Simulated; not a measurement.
**The 3-layer 2H-WS2 (2H stacking) between two gates**

How do the bands of the 3-layer 2H-WS2 (2H stacking) follow a displacement field between two gates?

Method: plane-wave DFT, PBE-D3(BJ), built-in PAW (set soft_1); PAW set soft_1, in the first sound run; inputs show where later runs differ.

This is a report of a sequence of runs, with most program output left out.

### 1. Set-up

The cell holds 9 atoms: 6 S and 3 W. Cell: a = 3.180 Å, b = 3.180 Å, c = 63.827 Å, α = 90.0°, β = 90.0°, γ = 120.0°. Regions: layer 1: 2H-WS2, 3 atoms (2 S and 1 W); layer 2: 2H-WS2, 3 atoms (2 S and 1 W); layer 3: 2H-WS2, 3 atoms (2 S and 1 W). Vacuum lies along c.

### 2. Relaxation

The starting cell is a guess, so the in-plane lattice and the atoms are relaxed first, with the slab cut off from its images along the normal.

input.yaml reads:

```yaml
crystal:
  lattice:
    - [3.18, 0.0, 0.0]
    - [-1.59, 2.753960784, 0.0]
    - [0.0, 0.0, 63.8268607003]
  atoms:
    - { symbol: S, position: [0.3333333333, 0.6666666667, 0.3713170245] }
    - { symbol: W, position: [0.0, 0.0, 0.3985439647] }
    - { symbol: S, position: [0.3333333333, 0.6666666667, 0.4257709048] }
    - { symbol: S, position: [0.0, 0.0, 0.4727730599] }
    - { symbol: W, position: [0.3333333333, 0.6666666667, 0.5] }
    - { symbol: S, position: [0.0, 0.0, 0.5272269401] }
    - { symbol: S, position: [0.3333333333, 0.6666666667, 0.5742290952] }
    - { symbol: W, position: [0.0, 0.0, 0.6014560353] }
    - { symbol: S, position: [0.3333333333, 0.6666666667, 0.6286829755] }
  periodic: [true, true, false]
kpoints:
  mp_grid: { grid: [12, 12, 1] }
hamiltonian:
  xc: pbe
  dispersion: d3bj
  pseudopotentials: { kind: paw, paw: { folder: soft_1 } }
scf:
  occupations: { method: fermi_dirac, width: 0.05 }
  convergence: { dr2_threshold: 1.0e-09 }
relax:
  f_tol: 0.004
  max_steps: 90
  cell: {}
output:
  write_potential: true
  write_density: true
  volumetric_format: npy
```

On the command line:

```sh
> dft run input.yaml --threads 4 --pin off --max-ram 8192MiB --backend cpu --events-out ev --progress --plain --runs-dir out
```

The job ended after 63 s (4 threads of Intel Xeon 6975P-C (Granite Rapids), shared host; peak memory 1.2 GiB; 4 min of CPU time).

The steps of the relaxation:

```csv
step,energy less that of the first step (eV),largest force component (eV/Å),volume (Å³)
1,0.0000,2.6841,558.97
2,-1.4022,0.6747,552.02
3,-1.4922,0.1589,549.08
4,-1.5186,0.0748,549.86
5,-1.5203,0.0077,550.72
6,-1.5205,0.0202,550.68
7,-1.5206,0.0007,550.58
8*,-1.5199,0.0005,550.58
```

Relaxation steps marked * repeat the geometry before them on a plane-wave basis chosen anew for their cell, so energy and pressure can jump there.

The run keeps the 12 symmetry operations that it works with, so distortions that break them were not tested.

```csv
cell as run,before,after,change
a (Å),3.180,3.156,-0.8 %
b (Å),3.180,3.156,-0.8 %
```

The atoms that moved most (Å, along periodic axes as changes of fractional coordinates times the final cell, across vacuum about the mean position):

```csv
atom,dx,dy,dz,length
S1,0.000,0.000,0.557,0.557
S9,0.000,0.000,-0.557,0.557
W2,0.000,0.000,0.396,0.396
W8,0.000,0.000,-0.396,0.396
S3,0.000,0.000,0.233,0.233
S7,0.000,0.000,-0.233,0.233
S4,0.000,0.000,0.164,0.164
S6,0.000,0.000,-0.164,0.164
```

The relaxed structure:

```cif
data_structure
_symmetry_space_group_name_H-M 'P 1'
_symmetry_Int_Tables_number 1
_cell_length_a 3.1561
_cell_length_b 3.1561
_cell_length_c 63.8269
_cell_angle_alpha 90.000
_cell_angle_beta 90.000
_cell_angle_gamma 120.000
_cell_volume 550.58
loop_
_atom_site_label
_atom_site_type_symbol
_atom_site_fract_x
_atom_site_fract_y
_atom_site_fract_z
_atom_site_occupancy
S1 S 0.33333 0.66667 0.38004 1
W2 W 0.00000 0.00000 0.40475 1
S3 S 0.33333 0.66667 0.42942 1
S4 S 0.00000 0.00000 0.47533 1
W5 W 0.33333 0.66667 0.50000 1
S6 S 0.00000 0.00000 0.52467 1
S7 S 0.33333 0.66667 0.57058 1
W8 W 0.00000 0.00000 0.59525 1
S9 S 0.33333 0.66667 0.61996 1
```

The lattice constant a goes from 3.180 to 3.156 Å.

### 3. Gated layer, displacement field 0

The slab is cut off from its images along the normal. Two sheets of opposite charge stand for the gates, so the stack stays neutral in a displacement field; barriers ahead of the sheets keep electrons from leaking to them. The uncharged case sets the zero.

The cell differs from the one that the last finished run ended in (c 63.827 → 61.713 Å).

input.yaml reads:

```yaml
crystal:
  lattice:
    - [3.1560561452, 0.0, 0.0]
    - [-1.5780280726, 2.7332247975, 0.0]
    - [0.0, 0.0, 61.7130916755]
  atoms:
    - { symbol: S, position: [0.3333333333, 0.6666666667, 0.3759331994] }
    - { symbol: W, position: [0.0, 0.0, 0.4014835652] }
    - { symbol: S, position: [0.3333333333, 0.6666666667, 0.4270032616] }
    - { symbol: S, position: [0.0, 0.0, 0.4744901495] }
    - { symbol: W, position: [0.3333333333, 0.6666666667, 0.5] }
    - { symbol: S, position: [0.0, 0.0, 0.5255098505] }
    - { symbol: S, position: [0.3333333333, 0.6666666667, 0.5729967384] }
    - { symbol: W, position: [0.0, 0.0, 0.5985164348] }
    - { symbol: S, position: [0.3333333333, 0.6666666667, 0.6240668006] }
  periodic: [true, true, false]
  symmetry: { detect: true }
kpoints:
  mp_grid: { grid: [30, 30, 1] }
  band_path:
    path: [[0, 0, 0], [0.5, 0, 0], [0.33333333, 0.33333333, 0], [0, 0, 0]]
    npoints: 16
hamiltonian:
  xc: pbe
  dispersion: d3bj
  pseudopotentials: { kind: paw, paw: { folder: soft_1 } }
scf:
  occupations: { method: fermi_dirac, width: 0.02585 }
  convergence: { dr2_threshold: 1.0e-10 }
output:
  forces: true
  eigenvalues: true
  dos: { projected: true, e_range: [-3, 3], de: 0.01 }
  write_potential: true
  write_density: true
  volumetric_format: npy
  elf: true
external_charges:
  - { charge: 0, barrier: 10, axis: 3, height: 42.013, sigma: 0.25 }
  - { charge: 0, barrier: 10, axis: 3, height: 19.7, sigma: 0.25 }
```

It took 59 s on 4 threads; peak memory 2 GiB; 3.9 min of CPU time.

This step gave:

```yaml
gap_on_the_k_mesh: 1.136 eV
gap_along_the_path: 1.136 eV
smallest_direct_gap_along_the_path: 1.854 eV
gap_the_smaller_of_path_and_mesh: 1.136 eV
potential_beyond_the_upper_barrier_and_gate_less_the_barrier_from_the_fermi_level: 4.566 eV
```

Running mean over a fixed 2.7 Å (it still follows the layers) of the planar mean; beyond a gate it holds the 10 eV model barrier. The electron's electrostatic potential energy less the Fermi level by z:

```csv
z (Å),electron's electrostatic potential energy less the Fermi level (eV)
5.0,14.6
7.5,14.6
10.0,14.6
12.5,14.6
15.0,14.6
17.5,14.6
20.0,8.42
22.5,-2.27
25.0,-11.3
27.5,-2.27
30.0,-10.5
32.5,-6.36
35.0,-4.31
37.5,-11.2
40.0,1.06
42.5,11.4
45.0,14.6
47.5,14.6
50.0,14.6
52.5,14.6
55.0,14.6
57.5,14.6
```

The density of states has structure finer than the step of the table below, so its rows give means over 0.1 eV, whole bins alone (the curve runs from -3 to 1.63 eV). Peaks (eV: height): -2.86: 8.58, -2.64: 9.59, -1.98: 13.6, -1.51: 7.12, 1.39: 9.55, 1.50: 12.9, 1.59: 14.2.

The density of states by energy, zero at the Fermi level of the run, which the smearing sets inside the gap; means over each step:

```csv
energy (eV),density of states (states/eV a cell)
-2.9,7.83
-2.8,7.18
-2.7,7.09
-2.6,7.67
-2.5,5.29
-2.4,3.50
-2.3,2.80
-2.2,4.85
-2.1,7.68
-2.0,10.8
-1.9,8.04
-1.8,6.43
-1.7,5.49
-1.6,4.87
-1.5,4.23
-1.4,2.54
-1.3,2.10
-1.2,1.60
-1.1,1.09
-1.0,0.714
-0.9,0.426
-0.8,0.247
-0.7,0.241
-0.6,0.226
-0.5,0.00678
-0.4,0
-0.3,0
-0.2,0
-0.1,0
0.0,0
0.1,0
0.2,0
0.3,0
0.4,0
0.5,0
0.6,0.650
0.7,1.37
0.8,1.60
0.9,3.45
1.0,4.62
1.1,4.89
1.2,5.86
1.3,6.97
1.4,7.66
1.5,11.0
```

Projected DOS per atom over height of the atomic layer and energy from the Fermi level. Layers: S W S S W S S W S from below.

Ten even steps from '_' (0.00 states/eV) to '@' (2.46 states/eV), each cell a mean:
```
--@@::::@@::::@@--
..**....++....**..
..==..__--__..==..
__::____--____::__
________..________
__________________
__________________
__________________
__________________
__________________
__________________
__________________
__________________
__..____..____..__
__::____::____::__
..==....==....==..
..**....**....**..
::##::::##::::##::
..................
--__--......--__--
--..--==..==--..--
==::--==..==--::==
```
Columns: height of the atomic layer (Å) from 23.2 to 38.5 (not evenly spaced); rows upwards: energy from the Fermi level (eV) from -2.98 to 1.62.

The electronic bands at the labelled points (eV, zero at the Fermi level of the run, which the smearing sets inside the gap):

```csv
point,band 36,band 37,band 38,band 39,band 40,band 41,band 42,band 43
Γ,-2.45,-1.51,-0.91,-0.54,1.81,1.81,1.82,1.82
halfway,-2.50,-2.07,-1.99,-1.96,0.96,1.25,1.38,1.48
M,-2.25,-2.15,-2.06,-2.01,1.84,1.87,1.88,2.16
halfway,-3.14,-1.66,-1.54,-1.45,1.49,1.54,1.57,2.24
K,-3.44,-1.20,-1.11,-1.03,0.82,0.84,0.84,1.68
halfway,-2.39,-2.01,-1.98,-1.97,0.59,0.90,1.23,1.62
Γ,-2.45,-1.51,-0.91,-0.54,1.81,1.81,1.82,1.82
```

Valence density in the ca plane at fractional y = 0.667, with atoms of S and W within 0.2 Å of it. It is the smooth field of the valence electrons, not physical close to the nuclei.

Ten steps, logarithmic in the rise over the least value, from '0' (0.0 e/Å³) to '9' (5.6 e/Å³), each cell a mean:
```
00000000000000000123334565433321113455444344
00000000000000000122334565433221113455443344
00000000000000001234544444445432112344445544
00000000000000002456665444566654211234468875
00000000000000012566565434565665211123589997
00000000000000012565565434565565211123589997
00000000000000002456665444566654211234478985
00000000000000001244554444455442112344445654
```
Columns run along c (16.0 Å, from fractional 0.26 to 0.52 of the cell), rows up along a (3.2 Å). Atoms in or near the plane, at fractional coordinates: S at (0.38, 0.33), S at (0.43, 0.33), W at (0.50, 0.33).

ELF in the ca plane at fractional y = 0.667, with atoms of S and W within 0.2 Å of it. It is the smooth field of the valence electrons, not physical close to the nuclei.

Ten even steps from '0' (0.00) to '9' (0.94), each cell a mean:
```
00000000000000000123321232123310026787643235
00000000000000000012221232122210026887743336
00000000000000013567763222367764014677522224
00000000000000258998787323787898301244236652
00000000000001479993157424751399600012265464
00000000000002479992047424740299600012365365
00000000000001368997687323786798400234246753
00000000000000024678874222478875103566523323
```
Columns run along c (16.0 Å, from fractional 0.26 to 0.52 of the cell), rows up along a (3.2 Å). Atoms in or near the plane, at fractional coordinates: S at (0.38, 0.33), S at (0.43, 0.33), W at (0.50, 0.33).

Electrostatic potential energy in the ca plane at fractional y = 0.667, with atoms of S and W within 0.2 Å of it. With pseudopotentials it is smooth inside the atoms' cores, unlike the true potential.

Ten even steps from '0' (-49 eV) to '9' (10 eV), each cell a mean:
```
99999999999888888877776444677778887666677677
99999999999888888877776434677778887666677777
99999999999888888776666656666677887776665456
99999999999888888752136666631257888777630014
99999999999888887620105777501026788877500002
99999999999888887610105777501016788877400002
99999999999888888741136666631147888777620014
99999999999888888776666656666677887777654456
```
Columns run along c (16.0 Å, from fractional 0.26 to 0.52 of the cell; values clipped at the 3rd and 97th percentile), rows up along a (3.2 Å). Atoms in or near the plane, at fractional coordinates: S at (0.38, 0.33), S at (0.43, 0.33), W at (0.50, 0.33).

The gap, the smaller of path and mesh, is 1.136 eV.

### 4. Gated layer, displacement field 0.905 V/nm

Edit input.yaml of step 3 so:

```diff
@@ -32,3 +32,2 @@
   eigenvalues: true
-  dos: { projected: true, e_range: [-3, 3], de: 0.01 }
   write_potential: true
@@ -36,5 +35,6 @@
   volumetric_format: npy
-  elf: true
 external_charges:
   - { charge: 0, barrier: 10, axis: 3, height: 42.013, sigma: 0.25 }
+  - { charge: -0.004313, axis: 3, height: 43.513, sigma: 0.5 }
   - { charge: 0, barrier: 10, axis: 3, height: 19.7, sigma: 0.25 }
+  - { charge: 0.004313, axis: 3, height: 18.2, sigma: 0.5 }
```

The job ended after 67 s (4 threads; peak memory 1.9 GiB).

This step gave:

```
gap on the k-mesh                                                                   : 1.118 eV
gap along the path                                                                  : 1.118 eV
smallest direct gap along the path                                                  : 1.745 eV
gap, the smaller of path and mesh                                                   : 1.118 eV
potential beyond the upper barrier and gate, less the barrier, from the Fermi level : 5.018 eV
```

Electronic bands along the path, in eV, zero at the Fermi level of the run, which the smearing sets inside the gap:

```csv
point,band 36,band 37,band 38,band 39,band 40,band 41,band 42,band 43
Γ,-2.44,-1.51,-0.91,-0.54,1.75,1.75,1.81,1.81
halfway,-2.49,-2.10,-2.00,-1.91,0.95,1.25,1.35,1.47
M,-2.20,-2.18,-2.08,-1.96,1.79,1.86,1.96,2.14
halfway,-3.12,-1.68,-1.55,-1.41,1.44,1.53,1.63,2.23
K,-3.40,-1.23,-1.12,-0.99,0.75,0.82,0.92,1.67
halfway,-2.36,-2.07,-1.99,-1.90,0.58,0.90,1.24,1.60
Γ,-2.44,-1.51,-0.91,-0.54,1.75,1.75,1.81,1.81
```

The gap, the smaller of path and mesh, is 1.118 eV.

### 5. Gated layer, displacement field 1.81 V/nm

Edit input.yaml of step 4 so:

```diff
@@ -37,4 +37,4 @@
   - { charge: 0, barrier: 10, axis: 3, height: 42.013, sigma: 0.25 }
-  - { charge: -0.004313, axis: 3, height: 43.513, sigma: 0.5 }
+  - { charge: -0.008626, axis: 3, height: 43.513, sigma: 0.5 }
   - { charge: 0, barrier: 10, axis: 3, height: 19.7, sigma: 0.25 }
-  - { charge: 0.004313, axis: 3, height: 18.2, sigma: 0.5 }
+  - { charge: 0.008626, axis: 3, height: 18.2, sigma: 0.5 }
```

Wall time 65 s (4 threads); peak memory 1.9 GiB; 4.3 min of CPU time.

The gap, the smaller of path and mesh, is 1.067 eV.

### 6. Gated layer, displacement field 2.71 V/nm

Edit input.yaml of step 5 so:

```diff
@@ -37,4 +37,4 @@
   - { charge: 0, barrier: 10, axis: 3, height: 42.013, sigma: 0.25 }
-  - { charge: -0.008626, axis: 3, height: 43.513, sigma: 0.5 }
+  - { charge: -0.012939, axis: 3, height: 43.513, sigma: 0.5 }
   - { charge: 0, barrier: 10, axis: 3, height: 19.7, sigma: 0.25 }
-  - { charge: 0.008626, axis: 3, height: 18.2, sigma: 0.5 }
+  - { charge: 0.012939, axis: 3, height: 18.2, sigma: 0.5 }
```

Elapsed: 65 s, on 4 threads; peak memory 1.9 GiB.

The gap, the smaller of path and mesh, is 0.990 eV.

### 7. Gated layer, displacement field 3.62 V/nm

Edit input.yaml of step 6 so:

```diff
@@ -32,2 +32,3 @@
   eigenvalues: true
+  dos: { projected: true, e_range: [-3, 3], de: 0.01 }
   write_potential: true
@@ -35,6 +36,7 @@
   volumetric_format: npy
+  elf: true
 external_charges:
   - { charge: 0, barrier: 10, axis: 3, height: 42.013, sigma: 0.25 }
-  - { charge: -0.012939, axis: 3, height: 43.513, sigma: 0.5 }
+  - { charge: -0.017252, axis: 3, height: 43.513, sigma: 0.5 }
   - { charge: 0, barrier: 10, axis: 3, height: 19.7, sigma: 0.25 }
-  - { charge: 0.012939, axis: 3, height: 18.2, sigma: 0.5 }
+  - { charge: 0.017252, axis: 3, height: 18.2, sigma: 0.5 }
```

Elapsed: 71 s, on 4 threads; peak memory 2 GiB.

Running mean over a fixed 2.7 Å (it still follows the layers) of the planar mean; beyond a gate it holds the 10 eV model barrier. Electron's electrostatic potential energy less the Fermi level against z:

z (Å), electron's electrostatic potential energy less the Fermi level (eV) and a bar from the least value:
```
      5.0       12.8 ##########################
      7.5       12.8 ##########################
     10.0       12.8 ##########################
     12.5       12.8 ##########################
     15.0       12.8 ##########################
     17.5       12.9 ##########################
     20.0        7.3 ####################
     22.5       -2.7 ##########
     25.0      -11.7 
     27.5       -2.4 ##########
     30.0      -10.5 #
     32.5       -6.3 ######
     35.0       -4.0 ########
     37.5      -10.9 #
     40.0        1.7 ##############
     42.5       12.8 ##########################
     45.0       16.4 ##############################
     47.5       16.4 ##############################
     50.0       16.4 ##############################
     52.5       16.4 ##############################
     55.0       16.4 ##############################
     57.5       16.4 ##############################
```

The gap, the smaller of path and mesh, is 0.893 eV.

### 8. Gated layer, displacement field -1.81 V/nm

Edit input.yaml of step 7 so:

```diff
@@ -39,4 +39,4 @@
   - { charge: 0, barrier: 10, axis: 3, height: 42.013, sigma: 0.25 }
-  - { charge: -0.017252, axis: 3, height: 43.513, sigma: 0.5 }
+  - { charge: 0.008626, axis: 3, height: 43.513, sigma: 0.5 }
   - { charge: 0, barrier: 10, axis: 3, height: 19.7, sigma: 0.25 }
-  - { charge: 0.017252, axis: 3, height: 18.2, sigma: 0.5 }
+  - { charge: -0.008626, axis: 3, height: 18.2, sigma: 0.5 }
```

Elapsed: 71 s, on 4 threads; peak memory 2 GiB; 4.7 min of CPU time.

The density of states has structure finer than the step of the table below, so its rows give means over 0.2 eV, whole bins alone (the curve runs from -3 to 1.66 eV). Peaks (eV: height): -2.97: 9.46, -2.88: 8.93, -2.08: 8.83, -1.81: 8.89, 1.35: 10.9, 1.47: 11.6, 1.57: 14.0.

The density of states by energy, zero at the Fermi level of the run, which the smearing sets inside the gap; means over each step:

energy (eV), density of states (states/eV a cell) and a bar:
```
     -2.8        7.7 ########################
     -2.6        6.1 ###################
     -2.4        4.6 ###############
     -2.2        5.8 ##################
     -2.0        7.5 ########################
     -1.8        6.9 ######################
     -1.6        5.0 ################
     -1.4        2.8 #########
     -1.2        1.6 #####
     -1.0        1.0 ###
     -0.8        0.3 #
     -0.6        0.2 #
     -0.4        0.0 
     -0.2        0.0 
      0.0        0.0 
      0.2        0.0 
      0.4        0.0 
      0.6        0.9 ###
      0.8        2.1 #######
      1.0        4.4 ##############
      1.2        5.3 #################
      1.4        9.5 ##############################
```

The gap, the smaller of path and mesh, is 1.067 eV.

### 9. The series together

This step: plane-wave DFT, PBE-D3(BJ), built-in PAW (set soft_1); response to a displacement field between two gates; PAW set soft_1.

The potential behind each gate is read from every run and counted from the uncharged case.

Numbers from this step:

| Item | Value |
| --- | --- |
| electrostatic distance between the gates | 9.925 Å |
| geometric distance between the gates | 25.31 Å |

Electron's potential behind the upper gate less behind the lower, less the value without field. Table of step of the electron's potential energy between the gates by displacement field D/eps0:

```csv
displacement field D/eps0 (V/nm),step of the electron's potential energy between the gates (eV)
-1.81,-1.80
0.00,0
0.90,0.898
1.81,1.80
2.71,2.69
3.62,3.59
```

(Part 1 of 2 ends here.)

[Logs are printed without paths, hosts, clocks, repeated set-up lines and the standing remarks that a program may print on its own settings, such as how far it seeks lower states.]

[Hosts, paths, dates, database ids (printed as entryN), source tags and the programs' standing remarks are cut or masked in the printed files.]

[Maps of the electrostatic potential energy from the program leave out the sawtooth potential of an applied field or a dipole correction, so their vacuum need not be flat; planar profiles and work functions include it.]
